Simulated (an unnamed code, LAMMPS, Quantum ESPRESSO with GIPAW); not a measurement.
# 29Si and 27Al NMR of a model of lanthanum aluminosilicate glass

Aim: build a small model, relax it by DFT, and compute the NMR parameters of every atom, sorted by its surroundings. The system is a lanthanum aluminosilicate glass of 32 atoms, Si5La4Al2CaO20.

## 1. Melt and quench

A disordered network takes many picoseconds of dynamics to form, which is cheap only with a classical potential.

5 SiO2, 1 Al2O3 and 7 CaO are placed at random in a cube, melted at 4000 K and cooled at 20 K/ps under a pair potential with partial charges, then annealed from 600 K and put through a short minimisation. The parameters are a working set for making starting structures, not a validated force field for this composition.

The input, glass.data:

```
glass

34 atoms
4 atom types

0 7.7695 xlo xhi
0 7.7695 ylo yhi
0 7.7695 zlo zhi

Masses

1 28.085 # Si
2 26.982 # Al
3 40.078 # Ca
4 15.999 # O

Atoms # charge

1 1 2.4000 1.5038 1.7338 5.6628
2 1 2.4000 0.0406 1.6427 4.2946
3 1 2.4000 2.2879 2.0631 1.0555
4 1 2.4000 5.0744 3.8725 5.4113
5 1 2.4000 7.1603 0.0650 2.2793
6 2 1.8000 0.4238 3.4931 1.9775
7 2 1.8000 4.8838 0.3708 3.3375
8 3 1.2000 7.0981 3.1299 0.4234
9 3 1.2000 0.4681 1.4384 7.4767
10 3 1.2000 1.5486 0.5716 2.4775
11 3 1.2000 5.2064 5.4035 0.2393
12 3 1.2000 7.3286 2.6401 6.2171
13 3 1.2000 4.7981 0.7615 0.0966
14 3 1.2000 7.0036 0.8770 6.3630
15 4 -1.2000 2.3782 5.1477 1.9289
16 4 -1.2000 1.5985 0.2473 0.7456
17 4 -1.2000 1.0527 5.6267 0.3837
18 4 -1.2000 3.7961 3.3183 6.7501
19 4 -1.2000 0.4400 5.9094 4.4945
20 4 -1.2000 2.4138 7.4057 7.0702
21 4 -1.2000 0.1153 4.9938 6.6188
22 4 -1.2000 6.6408 5.1446 4.6780
23 4 -1.2000 7.0158 5.5331 2.7847
24 4 -1.2000 0.9798 4.0605 3.7640
[... 7 lines left out ...]
32 4 -1.2000 3.4644 3.7448 1.1480
33 4 -1.2000 3.1696 1.8570 2.7867
34 4 -1.2000 3.4358 4.1261 4.6600
```

The input, in.glass:

```
units metal
atom_style charge
boundary p p p
read_data glass.data
pair_style hybrid/overlay coul/dsf 0.25 8.0 pedone 5.5
pair_coeff * * coul/dsf
pair_coeff 1 1 pedone 0 1 1 20 # Si-Si
pair_coeff 1 2 pedone 0 1 1 20 # Si-Al
pair_coeff 1 3 pedone 0 1 1 20 # Si-Ca
pair_coeff 1 4 pedone 0.340554 2.0067 2.1 1 # Si-O
pair_coeff 2 2 pedone 0 1 1 20 # Al-Al
pair_coeff 2 3 pedone 0 1 1 20 # Al-Ca
pair_coeff 2 4 pedone 0.361581 1.900442 2.164818 0.9 # Al-O
pair_coeff 3 3 pedone 0 1 1 20 # Ca-Ca
pair_coeff 3 4 pedone 0.030211 2.241334 2.923245 5 # Ca-O
pair_coeff 4 4 pedone 0.042395 1.379316 3.618701 22 # O-O
neigh_modify every 1 delay 0 check yes one 4000
minimize 1e-6 1e-6 300 3000
reset_timestep 0
timestep 0.001
velocity all create 4000 121 mom yes rot yes
thermo_style custom step temp pe press vol density
thermo 5000
fix 1 all nvt temp 4000 4000 0.1
run 20000
unfix 1
timestep 0.002
thermo 7708
dump 1 all custom 18500 quench.dump id type xs ys zs
dump_modify 1 sort id
fix 2 all nvt temp 4000 300 0.1
run 92500
unfix 2
undump 1
thermo 2500
fix 3 all npt temp 600 300 0.1 iso 1.0 1.0 1.0
run 15000
unfix 3
fix 4 all box/relax iso 0.0
minimize 1e-10 1e-8 2000 20000
write_dump all custom final.dump id type xs ys zs modify sort id
```

Run with:

```console
lmp -in in.glass -log none -nocite
```

Numbers of over 12 decimals in the logs are rounded to 6 here.

Output:

```text
LAMMPS
  orthogonal box = (0 0 0) to (7.7695 7.7695 7.7695)
  34 atoms
   Step          Temp          E_pair         E_mol          TotEng         Press
         0   0             -61.242925      0             -61.242925      612531.65
        78   0             -432.27056      0             -432.27056     -21631.355
78 steps with 34 atoms
Minimization stats:
  Stopping criterion = linesearch alpha is zero
  Energy initial, next-to-last, final =
     -61.242925  -432.270556711915  -432.270556711915
   Step          Temp          PotEng         Press          Volume        Density
         0   4000          -432.27056      17226.467      469.00688      2.8144306
      5000   3742.5322     -412.85525      86443.791      469.00688      2.8144306
     10000   4791.5293     -412.78884      84834.668      469.00688      2.8144306
     15000   4224.2366     -416.37553      68057.485      469.00688      2.8144306
     20000   4143.6834     -413.71182      120011.23      469.00688      2.8144306
20000 steps with 34 atoms
   Step          Temp          PotEng         Press          Volume        Density
     20000   4143.6834     -413.71182      120011.23      469.00688      2.8144306
     23124   4116.4302     -415.22987      48856.711      469.00688      2.8144306
     30832   3899.9768     -416.62878      48275.53       469.00688      2.8144306
     38540   3283.4575     -416.56584      88641.109      469.00688      2.8144306
     46248   3756.417      -419.16601      68017.725      469.00688      2.8144306
     53956   2487.6905     -421.75606      52595.788      469.00688      2.8144306
     61664   3098.0327     -422.58905      79056.472      469.00688      2.8144306
     69372   2249.467      -424.10077      59232.492      469.00688      2.8144306
     77080   2077.6102     -425.7924       12235.959      469.00688      2.8144306
     84788   1116.0869     -428.67496     -2958.1376      469.00688      2.8144306
     92496   1026.4584     -429.00413     -12177.962      469.00688      2.8144306
    100204   1037.0745     -431.70195     -4304.8265      469.00688      2.8144306
    107912   497.1847      -433.06573     -16014.006      469.00688      2.8144306
    112500   283.94835     -433.84812     -42318.458      469.00688      2.8144306
92500 steps with 34 atoms
   Step          Temp          PotEng         Press          Volume        Density
    112500   283.94835     -433.84812     -42318.458      469.00688      2.8144306
    115000   500.39555     -432.8572      -2827.9442      454.3014       2.9055321
    117500   418.2422      -432.94213     -493.13745      458.66208      2.8779081
    120000   561.14205     -433.57299      4493.0987      454.83973      2.9020932
    122500   496.18815     -433.45374     -6701.7388      468.91814      2.8149632
    125000   348.46901     -433.67158     -4271.1039      463.24588      2.8494313
    127500   243.50925     -433.77557     -1331.6391      455.80961      2.8959181
15000 steps with 34 atoms
WARNING: Energy due to 1 extra global DOFs will be included in minimizer energies
   Step          Temp          PotEng         Press          Volume        Density
    127500   243.50925     -433.77557     -1331.6391      455.80961      2.8959181
    127569   243.50925     -435.16263      2586.6801      450.25049      2.9316732
69 steps with 34 atoms
Minimization stats:
  Stopping criterion = linesearch alpha is zero
  Energy initial, next-to-last, final =
     -433.775572581444  -435.162627373029  -435.162627373029
```

After the quench: divalent ions replaced, three for two, by La3.

## 2. DFT relaxation

Shieldings move by ppm for hundredths of an ångström, so the atoms must first be relaxed by DFT. Cell and atoms are free.

This step: DFT, PBE, plane waves, PAW, scalar-relativistic, relaxation; PAW set soft_1 (unnamed code).

The input, input.yaml:

```yaml
crystal:
  lattice:
    - [7.7404071886, 0.0, 0.0]
    - [0.0, 7.7404071886, 0.0]
    - [0.0, 0.0, 7.7404071886]
  atoms:
    - { symbol: Si, position: [0.670027, 0.346379, 0.716013] }
    - { symbol: Si, position: [0.299344, 0.724098, 0.294311] }
    - { symbol: Si, position: [0.122112, 0.468509, 0.561603] }
    - { symbol: Si, position: [0.621271, 0.727744, 0.561587] }
    - { symbol: Si, position: [0.927982, 0.331628, 0.247835] }
    - { symbol: La, position: [0.946931, 0.033504, 0.654148] }
    - { symbol: La, position: [0.662493, 0.052141, 0.943565] }
    - { symbol: La, position: [0.833282, 0.613482, 0.899554] }
    - { symbol: La, position: [0.554178, 0.399497, 0.207712] }
    - { symbol: Al, position: [0.258056, 0.100145, 0.166244] }
    - { symbol: Al, position: [0.386133, 0.140084, 0.547338] }
    - { symbol: Ca, position: [0.254148, 0.821323, 0.85561] }
    - { symbol: O, position: [0.857279, 0.294058, 0.79041] }
    - { symbol: O, position: [0.087758, 0.574062, 0.736485] }
    - { symbol: O, position: [0.196081, 0.891568, 0.225556] }
    - { symbol: O, position: [0.577399, 0.407411, 0.8924] }
    - { symbol: O, position: [0.477667, 0.752142, 0.406706] }
    - { symbol: O, position: [0.562795, 0.784725, 0.75007] }
    - { symbol: O, position: [0.102231, 0.266531, 0.151852] }
    - { symbol: O, position: [0.85363, 0.518576, 0.187297] }
    - { symbol: O, position: [0.399935, 0.165626, 0.324468] }
    - { symbol: O, position: [0.348536, 0.614053, 0.124462] }
    - { symbol: O, position: [0.179068, 0.605409, 0.413559] }
    - { symbol: O, position: [0.982949, 0.344416, 0.455081] }
    - { symbol: O, position: [0.659975, 0.511469, 0.58293] }
    - { symbol: O, position: [0.922474, 0.895975, 0.931108] }
    - { symbol: O, position: [0.286769, 0.347164, 0.60685] }
    - { symbol: O, position: [0.782678, 0.186951, 0.215604] }
    - { symbol: O, position: [0.59208, 0.17051, 0.640596] }
    - { symbol: O, position: [0.23602, 0.993636, 0.607489] }
    - { symbol: O, position: [0.365781, 0.091448, 0.975301] }
    - { symbol: O, position: [0.794567, 0.819371, 0.504174] }
  symmetry: { detect: false }
kpoints:
  mp_grid: { grid: [2, 2, 2] }
scf:
  occupations: { method: fermi_dirac, width: 0.05 }
hamiltonian:
  xc: pbe
  pseudopotentials: { kind: paw, paw: { folder: soft_1 } }
output:
  forces: true
  stress: true
relax:
  f_tol: 0.04
  max_steps: 160
  escape_saddle: false
  cell: { stress_tol: 0.4, fix: [] }
```

Run with:

```console
dft run input.yaml --threads 8 --pin off --max-ram 16384MiB --backend cpu --events-out ev --progress --plain --runs-dir out
```

Output:

```text
Engine: dft, aarch64-unknown-linux-gnu
Pseudopotentials: kind: paw
Pseudopotential: Si, paw, valence charge 4, recommended cutoff 420 eV (normal), soft_1/Si.paw
Pseudopotential: La, paw, valence charge 11, recommended cutoff 420 eV (normal), soft_1/La.paw
Pseudopotential: Al, paw, valence charge 3, recommended cutoff 420 eV (normal), soft_1/Al.paw
Pseudopotential: Ca, paw, valence charge 10, recommended cutoff 420 eV (normal), soft_1/Ca.paw
Pseudopotential: O, paw, valence charge 6, recommended cutoff 420 eV (normal), soft_1/O.paw
Functional definition: PBE
  parameter kappa = 0.804
  parameter beta = 0.066725
  exchange = pbe_x(kappa = kappa, mu = beta*pi^2/3)
  correlation = pbe_c(beta = beta)
Crystal: 32 atoms, lattice volume = 463.758 Å³
Basis set: ecut = 420 eV, 9045 PW (Γ), exchange–correlation on 108×108×108 points (8 copies of the dense FFT grid, shifted against one another)
Bands: 132, of which v1, the nominal top of the filled ones, is band 100 counted from 1 (99 counted from 0)
Symmetry: 1 space group operations
k-points: 8
Non-local potential: Si, projectors of the file, l = 0: 2, l = 1: 2, l = 2: 1
Non-local potential: La, projectors of the file, l = 0: 3, l = 1: 2, l = 2: 2, l = 3: 3
Non-local potential: Al, projectors of the file, l = 0: 2, l = 1: 2, l = 2: 1
Non-local potential: Ca, projectors of the file, l = 0: 3, l = 1: 2, l = 2: 2
Non-local potential: O, projectors of the file, l = 0: 2, l = 1: 2, l = 2: 1
PAW form: soft (Blöchl's): semilocal exchange-correlation on the pseudo side does not see the compensation charge
PAW one-centre angular grid: Si, 110 points (default); XC on 64 Gauss nodes
PAW one-centre angular grid: La, 590 points (default); XC on 64 Gauss nodes
PAW one-centre angular grid: Al, 110 points (default); XC on 64 Gauss nodes
PAW one-centre angular grid: Ca, 110 points (default); XC on 64 Gauss nodes
PAW one-centre angular grid: O, 110 points (default); XC on 64 Gauss nodes
Initial density: superposition of atomic densities (chi_scale 0.1, normalization cell, long waves kept (reshape's long-wave potential 0.50 eV rms))
Initial wavefunctions: pseudopotential atomic-orbital guess
Functional: x = pbe(κ = 0.804, μ = 0.219515), c = pbe(β = 0.066725)
SCF iter   1: F=—  HF=-42494.680065 eV  |F-HF|=—  |Δ(HF+E_count)|=         —  Δρ=4.41e-1  dr2=1.92e3  ethr=3.10e-3  ⟨swp⟩=10.0  Hψ=5255  notcnv=0  defer=5
preconditioner: auto → LDOS  [metal: Δε(μ)=0.029 eV  Ē_g=9.066 eV  σ=0.050 eV  W_gap=0.14  n_scr=92 (ndim 8)  ℏωp=23.4 eV  f_vac=0.018  D(μ)=21.30/eV (n_scr^D=178)  β→1.0]
SCF iter   2: F=—  HF=-42477.996000 eV  |F-HF|=—  |Δ(HF+E_count)|=    1.67e1  Δρ=1.63e-1  dr2=9.43e1  ethr=3.10e-3  ⟨swp⟩=13.8  Hψ=6353  notcnv=0  defer=41
SCF iter   3: F=—  HF=-42467.385392 eV  |F-HF|=—  |Δ(HF+E_count)|=    1.06e1  Δρ=1.56e-1  dr2=1.59e2  ethr=3.10e-3  ⟨swp⟩=7.2  Hψ=2757  notcnv=0  defer=214
SCF iter   4: F=—  HF=-42463.239029 eV  |F-HF|=—  |Δ(HF+E_count)|=    4.15e0  Δρ=4.66e-2  dr2=5.44e0  ethr=3.10e-3  ⟨swp⟩=7.5  Hψ=2999  notcnv=0  defer=183
SCF iter   5: F=—  HF=-42463.756526 eV  |F-HF|=—  |Δ(HF+E_count)|=   5.17e-1  Δρ=3.08e-2  dr2=4.88e0  ethr=2.72e-3  ⟨swp⟩=8.2  Hψ=2573  notcnv=0  defer=174
SCF iter   6: F=—  HF=-42462.851985 eV  |F-HF|=—  |Δ(HF+E_count)|=   9.05e-1  Δρ=1.65e-2  dr2=1.45e0  ethr=2.44e-3  ⟨swp⟩=5.9  Hψ=2049  notcnv=0  defer=222
SCF iter   7: F=—  HF=-42462.740958 eV  |F-HF|=—  |Δ(HF+E_count)|=   1.11e-1  Δρ=1.02e-2  dr2=8.52e-1  ethr=7.25e-4  ⟨swp⟩=4.2  Hψ=1608  notcnv=0  defer=224
SCF iter   8: F=—  HF=-42462.651819 eV  |F-HF|=—  |Δ(HF+E_count)|=   8.91e-2  Δρ=8.17e-3  dr2=5.78e-1  ethr=4.26e-4  ⟨swp⟩=2.5  Hψ=1105  notcnv=0  defer=224
SCF iter   9: F=—  HF=-42462.530596 eV  |F-HF|=—  |Δ(HF+E_count)|=   1.21e-1  Δρ=6.12e-3  dr2=3.04e-1  ethr=2.89e-4  ⟨swp⟩=5.8  Hψ=1338  notcnv=0  defer=224
[...]
SCF converged after 4 iterations
Free energy (F): -42466.870975 eV
Harris-Foulkes:  -42466.870975 eV  (|F-HF|=1.18e-8)
Internal energy: -42466.870975 eV  (E = F + TS)
E sigma→0 (E₀):  -42466.870975 eV
Fermi energy:    7.192725 eV
--- Per-component energies (eV) ---
  E_band       = -743.468375
  E_kinetic    = 4681.471769
  E_local      = -11517.762606  (includes V_loc(G=0)·N_el)
  E_nonlocal   = 1613.722301
  E_hartree    = 4311.424750
  E_xc         = -2506.571516
  E_vxc        = -2885.508363  (∫ρ·V_xc dr)
  E_paw        = -29292.424556  (= ΣΔE_a)
  E_vpaw       = -1258.258764  (= ΣTr[D̂ρ^β])
  E_aug_tail   = 0.015806  (compensation charges beyond the density's cutoff)
  E_ewald      = -9756.746923
  E_smearing   = -0.000000  (= −TS)
  E_closure    = 0.000000  (closes the sum)
  Σ components = -42466.870975   (vs F -42466.870975, Δ=0.00e0)
--- Forces (eV/Å), atoms counted from 1 ---
  atom   1  Si    -0.02196587    -0.00408577     0.02145234
  atom   2  Si     0.02020837     0.01022246    -0.00016611
  atom   3  Si    -0.00648624     0.01379054    -0.00149727
  atom   4  Si     0.00384867     0.02907594    -0.01773745
  atom   5  Si    -0.00013144    -0.02803699    -0.00880785
  atom   6  La    -0.01234806     0.00188074    -0.02937627
  atom   7  La    -0.00516506     0.01947452     0.03218870
  atom   8  La     0.01439689    -0.01084654    -0.00511110
  atom   9  La     0.00722901     0.00371839    -0.00859625
  atom  10  Al    -0.00201410     0.00026240     0.01977687
  atom  11  Al     0.02082730     0.00106382    -0.01732259
  atom  12  Ca     0.01183070    -0.01651186    -0.01570332
  atom  13  O      0.00391971    -0.00366293    -0.01261160
  atom  14  O     -0.01134149    -0.00703125    -0.00064694
[...]
atom  28  O      0.00827918    -0.00071577     0.01798426
  atom  29  O      0.00768602    -0.00372659     0.00598320
  atom  30  O     -0.00501765    -0.00680213     0.00625054
  atom  31  O      0.01153261    -0.00604228    -0.00054228
  atom  32  O     -0.00503913     0.00084006    -0.00379034
  max |Σ_I F_I| component: 2.42e-5 eV/Å
--- Stress (GPa, compression-positive) ---
       -0.064652       0.054827       0.025275
        0.054829       0.031188       0.101451
        0.025274       0.101448       0.074512
  P = ⅓ Tr σ = 0.0137 GPa (0.137 kbar)
--- Relaxed structure (43 steps of the walk, 36 accepted, 3 SCFs on fresh bases) ---
  F+E_penalty+E_count = -42466.87097504 eV   max|allowed force component| = 3.808e-2 eV/Å   (the final SCF, on the basis selected at the relaxed cell)
  cell:  # Å, volume = 482.0075 Å³
    - [7.275422, 0.554077, -0.054779]
    - [0.554077, 8.448031, 0.824352]
    - [-0.054779, 0.824352, 7.963684]
  atoms:
    - { symbol: Si, position: [0.648956, 0.321141, 0.751862] }
    - { symbol: Si, position: [0.251469, 0.758682, 0.296772] }
    - { symbol: Si, position: [0.118631, 0.481981, 0.503615] }
    - { symbol: Si, position: [0.573976, 0.701596, 0.597884] }
    - { symbol: Si, position: [0.955491, 0.336266, 0.233061] }
    - { symbol: La, position: [0.906964, 0.048904, 0.590753] }
    - { symbol: La, position: [0.770232, 0.031557, 1.054541] }
    - { symbol: La, position: [0.888286, 0.621181, 0.845859] }
    - { symbol: La, position: [0.504884, 0.423063, 0.179268] }
    - { symbol: Al, position: [0.307649, 0.098839, 0.174386] }
    - { symbol: Al, position: [0.380308, 0.178195, 0.526411] }
    - { symbol: Ca, position: [0.296734, 0.881033, 0.884656] }
    - { symbol: O, position: [0.856396, 0.220831, 0.813417] }
    - { symbol: O, position: [0.097342, 0.493659, 0.698877] }
    - { symbol: O, position: [0.157490, 0.948114, 0.228232] }
    - { symbol: O, position: [0.548677, 0.333453, 0.930625] }
    - { symbol: O, position: [0.420285, 0.747176, 0.439223] }
    - { symbol: O, position: [0.513963, 0.715809, 0.789595] }
    - { symbol: O, position: [0.150608, 0.291372, 0.139782] }
    - { symbol: O, position: [0.820843, 0.495092, 0.126547] }
    - { symbol: O, position: [0.458003, 0.141760, 0.326659] }
    - { symbol: O, position: [0.328935, 0.676500, 0.139149] }
    - { symbol: O, position: [0.082651, 0.665757, 0.382786] }
    - { symbol: O, position: [0.980079, 0.366784, 0.431284] }
    - { symbol: O, position: [0.658182, 0.499751, 0.625623] }
    - { symbol: O, position: [0.953349, 0.872700, 0.871629] }
    - { symbol: O, position: [0.323068, 0.395872, 0.459967] }
    - { symbol: O, position: [0.831715, 0.186697, 0.264574] }
    - { symbol: O, position: [0.582113, 0.186412, 0.648524] }
    - { symbol: O, position: [0.220038, 1.058325, 0.623103] }
    - { symbol: O, position: [0.461218, 0.015797, 1.034608] }
    - { symbol: O, position: [0.753095, 0.799334, 0.564644] }
```

The job ended after 8.1 min (8 threads of Arm Neoverse N1, shared host; peak memory 2.5 GiB; 57 min of CPU time).

Step by step (22 of 46):

| step | energy less that of the first step (eV) | largest force component (eV/Å) | pressure (GPa) | volume (Å³) |
| --- | --- | --- | --- | --- |
| 1 | 0.0000 | 3.4377 | 4.99 | 463.76 |
| 3 | -3.2126 | 1.0088 | 2.37 | 466.13 |
| 5 | -3.8775 | 0.5905 | 0.44 | 473.55 |
| 7 | -3.7667 | 0.5574 | -0.50 | 468.70 |
| 10 | -4.0096 | 0.1166 | 0.03 | 471.64 |
| 12 | -4.0200 | 0.1056 | -0.06 | 471.25 |
| 14 | -4.0292 | 0.0950 | 0.05 | 470.01 |
| 16 | -4.0566 | 0.1830 | -0.30 | 467.44 |
| 18 | -4.0251 | 0.4280 | 0.13 | 462.20 |
| 20 | -4.0917 | 0.2054 | -0.13 | 466.10 |
| 22 | -4.0967 | 0.1454 | -0.20 | 468.02 |
| 25 | -4.1069 | 0.0623 | -0.09 | 467.47 |
| 27* | -4.2044 | 0.0244 | 0.25 | 467.41 |
| 29 | -4.2293 | 0.4317 | -0.42 | 477.89 |
| 31 | -4.0178 | 0.7268 | 0.52 | 479.24 |
| 33 | -4.2841 | 0.2003 | 0.18 | 477.93 |
| 35 | -4.2968 | 0.1326 | -0.08 | 480.34 |
| 37 | -4.3073 | 0.0706 | -0.02 | 479.99 |
| 40* | -4.4038 | 0.0383 | 0.20 | 479.95 |
| 42 | -4.4088 | 0.3097 | -0.30 | 482.22 |
| 44 | -4.4350 | 0.1538 | -0.07 | 482.28 |
| 46* | -4.4516 | 0.0381 | 0.01 | 482.01 |

Relaxation steps marked * repeat the geometry before them on a plane-wave basis chosen anew for their cell, so energy and pressure can jump there. Other such steps can lie between the rows shown. Relaxation steps 7, 13, 18, 31, 38, 42, 44 were tried and not accepted.

| cell as run | before | after | change |
| --- | --- | --- | --- |
| a (Å) | 7.740 | 7.297 | -5.7 % |
| b (Å) | 7.740 | 8.506 | +9.9 % |
| c (Å) | 7.740 | 8.006 | +3.4 % |
| α (°) | 90.00 | 78.57 | -12.7 % |
| β (°) | 90.00 | 90.37 | +0.4 % |
| γ (°) | 90.00 | 81.97 | -8.9 % |
| volume (Å³/atom) | 14.49 | 15.06 | +3.9 % |

The atoms that moved most (Å, as changes of fractional coordinates times the final cell):

| atom | dx | dy | dz | length |
| --- | --- | --- | --- | --- |
| O27 | 0.299 | 0.311 | -1.132 | 1.211 |
| La7 | 0.766 | -0.023 | 0.861 | 1.153 |
| O31 | 0.649 | -0.537 | 0.405 | 0.935 |
| O23 | -0.666 | 0.431 | -0.190 | 0.816 |
| O14 | 0.027 | -0.705 | -0.366 | 0.795 |
| O18 | -0.396 | -0.577 | 0.261 | 0.746 |
| Ca12 | 0.341 | 0.552 | 0.278 | 0.706 |
| O16 | -0.252 | -0.609 | 0.245 | 0.703 |

The relaxed structure:

```xyz
32
Lattice="7.2754 0.5541 -0.0548 0.5541 8.4480 0.8244 -0.0548 0.8244 7.9637" Properties=species:S:1:pos:R:3 pbc="T T T"
Si    4.8582    3.6924    6.2168
Si    2.2337    6.7934    2.9750
Si    1.1026    4.5527    4.4015
Si    4.5319    6.7380    5.3083
Si    7.1251    3.5623    2.0809
La    6.5933    1.4027    4.6952
La    5.5635    1.5627    8.3819
La    6.7605    6.4372    7.1996
La    3.8978    4.0016    1.7487
Al    2.2835    1.1492    1.4534
Al    2.8368    2.1501    4.3182
Ca    2.5986    8.3367    7.7551
O     6.3084    3.0106    6.6129
O     0.9434    4.8005    5.9673
O     1.6586    8.2851    2.5905
O     4.1256    3.8882    7.6560
O     3.4477    6.9071    4.0907
O     4.0927    6.9829    6.8500
O     1.2495    2.6602    1.3451
O     6.2394    4.7417    1.3709
O     3.3928    1.7206    2.6932
O     2.7604    6.0121    1.6478
O     0.9492    5.9857    3.5927
O     7.3101    3.9972    3.6833
O     5.0312    5.1023    5.3582
O     7.3718    8.6194    7.6086
O     2.5446    3.9025    3.9717
O     6.1400    2.2562    2.2153
O     4.3029    2.4320    5.2864
O     2.1531    9.5763    5.8226
O     3.3076    1.2419    8.2270
O     5.8910    7.6355    5.1143
```

[end of part 1 of 3]

[Banner, clock, file and message-heading lines were taken out of the pw.x and gipaw.x logs.]

[Logs are printed without paths, hosts, clocks, repeated set-up lines and the standing remarks that a program may print on its own settings, such as how far it seeks lower states.]

[Hosts, paths, dates, database ids (printed as entryN), source tags and the programs' standing remarks are cut or masked in the printed files.]

[Where a shifted k mesh is named, it is that of the shielding runs; field gradients and relaxations by the unnamed code can have run on the unshifted mesh.]

[This study's Quantum ESPRESSO runs used a patched development version (8.0dev).]
